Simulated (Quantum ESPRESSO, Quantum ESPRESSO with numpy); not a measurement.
# InGa3N4 (ordered alloy, x = 0.75, cubic ordering, run in its primitive cell, cell built by hand): band edges, effective masses and transport, part 7 of 7

Aim: where do the bands of InGa3N4 (ordered alloy, x = 0.75, cubic ordering, run in its primitive cell, cell built by hand) have their extrema, how heavy are electrons and holes, and what Seebeck coefficient follows?

Quantum ESPRESSO 7.5; DFT PBEsol, scalar-relativistic, plane waves, GBRV ultrasoft pseudopotentials.

So far. Step 6 (Bands along a path): On this path the gap is direct, 0.99 eV, with the valence top at Γ and the conduction bottom at Γ. Step 7 (Curvature at the band edges): The refined gap is 0.994 eV, within a few meV of the value on the ground-state mesh. The valence top is threefold here, which spin–orbit coupling would split.

The structure was built from a prototype and need not be the compound's stable phase.

### 8. Transport from the interpolated bands (continued)

Rigid bands, constant relaxation time; rows that the mesh does not resolve are left out; x, y and z agree. Transport, by row, the first 40 of 43 rows:

| T (K) | doping (cm^-3, + holes) | mu - E_VBM (eV) | S x (uV/K) | sigma/tau x (1/(Ω m s)) | kappa_e/tau x (W/(m K s)) | S² sigma/tau x (W/(m K² s)) | R_H, B along z (cm³/C) | Lorenz number (1e-8 V²/K²) | conductivity mass (m_e) | minority/majority carriers | mean S with tau ~ 1/DOS (uV/K) |
| --- | --- | --- | --- | --- | --- | --- | --- | --- | --- | --- | --- |
| 300 | -3.00e20 | 1.805 | -12.3 | 2.82e19 | 2.06e14 | 4.29e9 | -0.0207 | 2.43 | 0.299 | 2.90e-31 | -4.1 |
| 300 | -1.00e20 | 1.476 | -23.3 | 1.29e19 | 9.34e13 | 6.99e9 | -0.0624 | 2.41 | 0.218 | 2.90e-25 | -7.6 |
| 300 | -3.00e19 | 1.248 | -40.8 | 5.05e18 | 3.58e13 | 8.40e9 | -0.209 | 2.36 | 0.167 | 6.60e-21 | -19.8 |
| 300 | -1.00e18 | 1.003 | -221.6 | 2.26e17 | 1.29e12 | 1.11e10 | -6.28 | 1.91 | 0.125 | 2.50e-15 | -149.6 |
| 300 | -1.00e17 | 0.9361 | -411.8 | 2.29e16 | 1.28e11 | 3.89e9 | -62.9 | 1.86 | 0.123 | 3.40e-13 | -343.5 |
| 300 | 1.00e17 | 0.1935 | 872 | 2.34e15 | 1.31e10 | 1.78e9 | 71.3 | 1.86 | 1.2 | 3.50e-13 | 834 |
| 300 | 1.00e18 | 0.1339 | 673.6 | 2.34e16 | 1.31e11 | 1.06e10 | 7.13 | 1.86 | 1.2 | 3.50e-15 | 635.6 |
| 300 | 3.00e18 | 0.1055 | 579 | 7.03e16 | 3.93e11 | 2.36e10 | 2.37 | 1.86 | 1.2 | 3.80e-16 | 541.1 |
| 300 | 1.00e19 | 0.074 | 475.5 | 2.34e17 | 1.31e12 | 5.30e10 | 0.711 | 1.87 | 1.2 | 3.40e-17 | 437.8 |
| 300 | 3.00e19 | 0.0447 | 381.5 | 7.04e17 | 3.95e12 | 1.02e11 | 0.236 | 1.87 | 1.2 | 3.70e-18 | 344.4 |
| 300 | 1.00e20 | 0.0102 | 280.2 | 2.36e18 | 1.34e13 | 1.85e11 | 0.0699 | 1.9 | 1.2 | 2.90e-19 | 245 |
| 300 | 3.00e20 | -0.0275 | 192.2 | 7.17e18 | 4.17e13 | 2.65e11 | 0.0226 | 1.94 | 1.18 | 2.20e-20 | 162.6 |
| 300 | 1.00e21 | -0.0904 | 105.3 | 2.50e19 | 1.51e14 | 2.78e11 | 0.00646 | 2.02 | 1.12 | 5.90e-22 | 91.4 |
| 600 | -3.00e20 | 1.799 | -27.7 | 2.80e19 | 4.06e14 | 2.15e10 | -0.0208 | 2.41 | 0.301 | 1.30e-15 | -3.6 |
| 600 | -1.00e20 | 1.467 | -45 | 1.27e19 | 1.80e14 | 2.57e10 | -0.0629 | 2.36 | 0.222 | 2.40e-12 | -15.4 |
| 600 | -3.00e19 | 1.235 | -81.9 | 4.88e18 | 6.49e13 | 3.28e10 | -0.211 | 2.22 | 0.173 | 7.20e-10 | -42.9 |
| 600 | -1.00e19 | 1.104 | -139 | 1.87e18 | 2.28e13 | 3.60e10 | -0.633 | 2.03 | 0.151 | 2.70e-8 | -65.6 |
| 600 | -3.00e18 | 1.009 | -224 | 5.99e17 | 6.84e12 | 3.01e10 | -2.11 | 1.9 | 0.141 | 5.60e-7 | -137.7 |
| 600 | -1.00e18 | 0.9421 | -312.5 | 2.04e17 | 2.27e12 | 1.99e10 | -6.33 | 1.85 | 0.138 | 6.20e-6 | -225.6 |
| 600 | -1.00e17 | 0.8182 | -507.7 | 2.06e16 | 2.31e11 | 5.32e9 | -63.3 | 1.86 | 0.137 | 6.80e-4 | -421.3 |
| 600 | 1.00e17 | 0.441 | 939.3 | 2.47e15 | 6.24e10 | 2.18e9 | 61.2 | 4.21 | 1.14 | 6.90e-4 | -73.4 |
| 600 | 1.00e18 | 0.3219 | 752.8 | 2.46e16 | 2.58e11 | 1.39e10 | 6.5 | 1.75 | 1.15 | 6.90e-6 | 703.2 |
| 600 | 3.00e18 | 0.2651 | 658.2 | 7.37e16 | 7.64e11 | 3.19e10 | 2.17 | 1.73 | 1.15 | 7.60e-7 | 625 |
| 600 | 1.00e19 | 0.2026 | 554.6 | 2.46e17 | 2.54e12 | 7.56e10 | 0.65 | 1.73 | 1.15 | 6.80e-8 | 523.2 |
| 600 | 3.00e19 | 0.145 | 460 | 7.38e17 | 7.65e12 | 1.56e11 | 0.216 | 1.73 | 1.15 | 7.50e-9 | 429.1 |
| 600 | 1.00e20 | 0.0803 | 356.9 | 2.46e18 | 2.57e13 | 3.14e11 | 0.0646 | 1.74 | 1.14 | 6.40e-10 | 326.6 |
| 600 | 3.00e20 | 0.0163 | 263.7 | 7.44e18 | 7.87e13 | 5.17e11 | 0.0213 | 1.76 | 1.14 | 6.20e-11 | 235.2 |
| 600 | 1.00e21 | -0.0715 | 165.1 | 2.52e19 | 2.82e14 | 6.87e11 | 0.0062 | 1.87 | 1.12 | 3.40e-12 | 139.7 |
| 900 | -3.00e20 | 1.789 | -41.6 | 2.77e19 | 5.92e14 | 4.79e10 | -0.021 | 2.37 | 0.305 | 2.90e-10 | -3.5 |
| 900 | -1.00e20 | 1.453 | -67.5 | 1.24e19 | 2.55e14 | 5.66e10 | -0.0636 | 2.28 | 0.227 | 6.60e-8 | -24.9 |
| 900 | -3.00e19 | 1.213 | -118.4 | 4.66e18 | 8.82e13 | 6.54e10 | -0.213 | 2.1 | 0.181 | 4.90e-6 | -64.5 |
| 900 | -1.00e19 | 1.069 | -187.4 | 1.74e18 | 3.06e13 | 6.09e10 | -0.641 | 1.96 | 0.162 | 9.50e-5 | -111 |
| 900 | -3.00e18 | 0.9506 | -279.3 | 5.48e17 | 9.49e12 | 4.28e10 | -2.13 | 1.92 | 0.154 | 0.0014 | -194.1 |
| 900 | -1.00e18 | 0.8589 | -366.8 | 1.88e17 | 3.88e12 | 2.53e10 | -6.3 | 2.29 | 0.152 | 0.014 | -282.2 |
| 900 | -1.00e17 | 0.7225 | -429.4 | 3.60e16 | 4.65e12 | 6.64e9 | -31.1 | 14.3 | - | 0.45 | -437.7 |
| 900 | 1.00e17 | 0.6606 | -236.4 | 1.99e16 | 7.69e12 | 1.11e9 | -44.8 | 42.9 | - | 0.45 | -504.8 |
| 900 | 1.00e18 | 0.5274 | 645.6 | 2.80e16 | 5.70e12 | 1.17e10 | 0.636 | 22.7 | 1.02 | 0.015 | -568.7 |
| 900 | 3.00e18 | 0.4432 | 684.8 | 7.56e16 | 3.14e12 | 3.54e10 | 1.79 | 4.61 | 1.12 | 0.0017 | -204.4 |
| 900 | 1.00e19 | 0.3497 | 598.5 | 2.49e17 | 4.51e12 | 8.91e10 | 0.605 | 2.01 | 1.13 | 1.50e-4 | 395.6 |
| 900 | 3.00e19 | 0.2639 | 505.5 | 7.45e17 | 1.19e13 | 1.90e11 | 0.203 | 1.78 | 1.13 | 1.70e-5 | 450.1 |

Mean of the diagonal. Seebeck coefficient against p-type doping:

| p-type doping (cm^-3) | 300 K (μV/K) | 600 K (μV/K) | 900 K (μV/K) |
| --- | --- | --- | --- |
| 1.0e17 | 872 | 939 | -236 |
| 1.0e18 | 674 | 753 | 646 |
| 3.0e18 | 579 | 658 | 685 |
| 1.0e19 | 476 | 555 | 598 |
| 3.0e19 | 382 | 460 | 506 |
| 1.0e20 | 280 | 357 | 402 |
| 3.0e20 | 192 | 264 | 308 |
| 1.0e21 | 105 | 165 | 208 |

The density of states has structure finer than the step of the table below, so its rows give means over 0.1 eV, whole bins alone (the curve runs from -1.5 to 2.48 eV). Peaks (eV: height): -1.12: 5.21, -0.72: 6.79.

Table of density of states by energy, zero at the valence-band maximum; means over each step:

energy (eV), density of states (states/eV/cell) and a bar:
```
     -1.4       3.66 #################
     -1.3       3.13 ###############
     -1.2       3.65 #################
     -1.1       4.69 ######################
     -1.0       3.90 ###################
     -0.9       3.89 ##################
     -0.8       4.67 ######################
     -0.7       6.32 ##############################
     -0.6       5.30 #########################
     -0.5       3.29 ################
     -0.4       2.92 ##############
     -0.3       2.41 ###########
     -0.2       1.81 #########
     -0.1       1.49 #######
      0.0       0.37 ##
      0.1       0.00 
      0.2       0.00 
      0.3       0.00 
      0.4       0.00 
      0.5       0.00 
      0.6       0.00 
      0.7       0.00 
      0.8       0.00 
      0.9       0.00 
      1.0       0.00 
      1.1       0.01 
      1.2       0.02 
      1.3       0.02 
      1.4       0.03 
      1.5       0.04 
      1.6       0.05 
      1.7       0.07 
      1.8       0.08 
      1.9       0.10 
      2.0       0.11 #
      2.1       0.13 #
      2.2       0.15 #
      2.3       0.17 #
      2.4       0.20 #
```

The hot, lightly doped rows show conduction by both carriers. Its onset is set by the gap, which a semilocal level does not get right.

Settings: bands on 12×12×12 points, 599 star functions (5 a point), sums on 77×77×77; no shift of the gap.

The thermal density-of-states mass of electrons, 0.12 mₑ, agrees with 0.11 mₑ from the curvature and the valley count.

### 9. What came out

```json
{
 "gap": "0.994 eV, direct",
 "valence-band maximum": "Γ",
 "conduction-band minimum": "Γ",
 "electron masses (mₑ)": "0.107, 0.107, 0.107",
 "hole masses along [100], from the top branch down (mₑ)": "1.19, 1.19, 0.111",
 "hole masses along [111], from the top branch down (mₑ)": "2.86, 2.86, 0.1",
 "Seebeck coefficient at 300 K, p-type 1e19 cm⁻³ (x, y, z)": "476, 476, 476 µV/K"
}
```

**Reading.** InGa3N4 (ordered alloy, x = 0.75, cubic ordering, run in its primitive cell, cell built by hand) has a direct gap of 0.99 eV at this level, from Γ to Γ, with conductivity masses of 0.11 mₑ (from the curvature) for electrons and 1.2 mₑ (thermal average) for holes. The conduction valley is nearly isotropic. The valence top is 3-fold degenerate, so holes have several branches whose masses depend on direction. Spin–orbit coupling, left out here, would split a branch off, which lowers the hole density of states and the p-type Seebeck coefficient. At 1e20 cm⁻³ and 300 K the power factor over τ is larger for holes, by a factor of 26; equal relaxation times are assumed, which favours heavy bands. At low doping and high temperature, carriers excited across this gap cut the Seebeck coefficient and raise the Lorenz number. In a two-band k·p picture mₑ/m* = 1 + E_P/E_g, which gives a Kane energy of 8 eV: the mass scales with the gap, so a level that opens the gap makes the electrons heavier. Between 1e17 and 1e18 cm⁻³ the Seebeck coefficient of holes falls by 198 µV/K, the (k/e) ln 10 = 198 µV/K a decade of a non-degenerate gas. Semilocal functionals usually give gaps that are too small, and light masses that are too light along with them. Spin–orbit coupling is left out, which can shift and split bands of the heavier elements. One small ordered cell stands for the alloy; a random alloy has other splittings and another bowing.

Measured cost of this study's runs, whether or not they are used above (Quantum ESPRESSO's pw.x, PBEsol, InGa3N4, 8 atoms, cutoff 45 Ry), all on 4 MPI ranks of Arm Neoverse V2, shared host:

| run | k-mesh | dense mesh | runs | wall time |
| --- | --- | --- | --- | --- |
| SCF | 4×4×4 | – | 1 | 15 s |
| cell relaxation | 6×6×6 | – | 1 | 2.2 min |
| SCF | 6×6×6 | – | 1 | 30 s |
| states at fixed density | 12×12×12 | 12×12×12 | 1 | 61 s |
| bands at fixed density | – | – | 2 | 38 s to 2 min each |

Each time is that of one step. Some steps read the files of earlier runs, which need not all be listed here.

[Launcher and loader lines and one remark on files are left out of these logs.]

[Logs are printed without paths, hosts, clocks, repeated set-up lines and the standing remarks that a program may print on its own settings, such as how far it seeks lower states.]

[Hosts, paths, dates, database ids (printed as entryN), source tags and the programs' standing remarks are cut or masked in the printed files.]
